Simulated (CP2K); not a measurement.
Two runs for the O K edge of formylacetaldehyde. Run A: CP2K XAS_TDP, all-electron GAPW, PBEh(45%), aug-cc-pVDZ, TDA, no relativity. Run B differs in one setting.

First lines with a strength over 0.0015. A:

| atom | energy (eV) | states | strength, one atom |
| --- | --- | --- | --- |
| O1 (bonded to C) | 526.42 | 1 | 0.0467 |
|  | 533.56 | 1 | 0.0038 |
|  | 534.41 | 1 | 0.0017 |
|  | 534.86 | 1 | 0.0047 |
|  | 535.02 | 1 | 0.0023 |

B:

| atom | energy (eV) | states | strength, one atom |
| --- | --- | --- | --- |
| O1 (bonded to C) | 531.97 | 1 | 0.0519 |
|  | 540.06 | 1 | 0.0023 |
|  | 540.43 | 1 | 0.0075 |
|  | 541.08 | 1 | 0.0017 |
|  | 541.28 | 1 | 0.0035 |

Q: Which was it: GW2X switched on, scalar relativity switched on, the functional, the basis?

The functional (functional from PBEh(45%) to PBEh(60%); the lines alone don't name the new value). A functional moves all lines by electronvolts and changes their spacings and strengths. Against PBEh(45%) in aug-cc-pVDZ, the leading line moves by +5.55 eV, to 531.97 eV; the strength of O1's goes from 0.0467 to 0.0519. The next line of O1 over the strength cut lies 8.09 eV higher, against 7.14.

Wall times of the underlying runs (CP2K, core-level spectrum, C3H4O2, 9 atoms, basis aug-cc-pVDZ), all on 2 threads of Arm Neoverse V1, shared host:

| level | wall time |
| --- | --- |
| PBEh(45%), all-electron | 66 s |
| PBEh(60%), all-electron | 64 s |

[Hosts, paths, dates, database ids (printed as entryN), source tags and the programs' standing remarks are cut or masked in the printed files.]
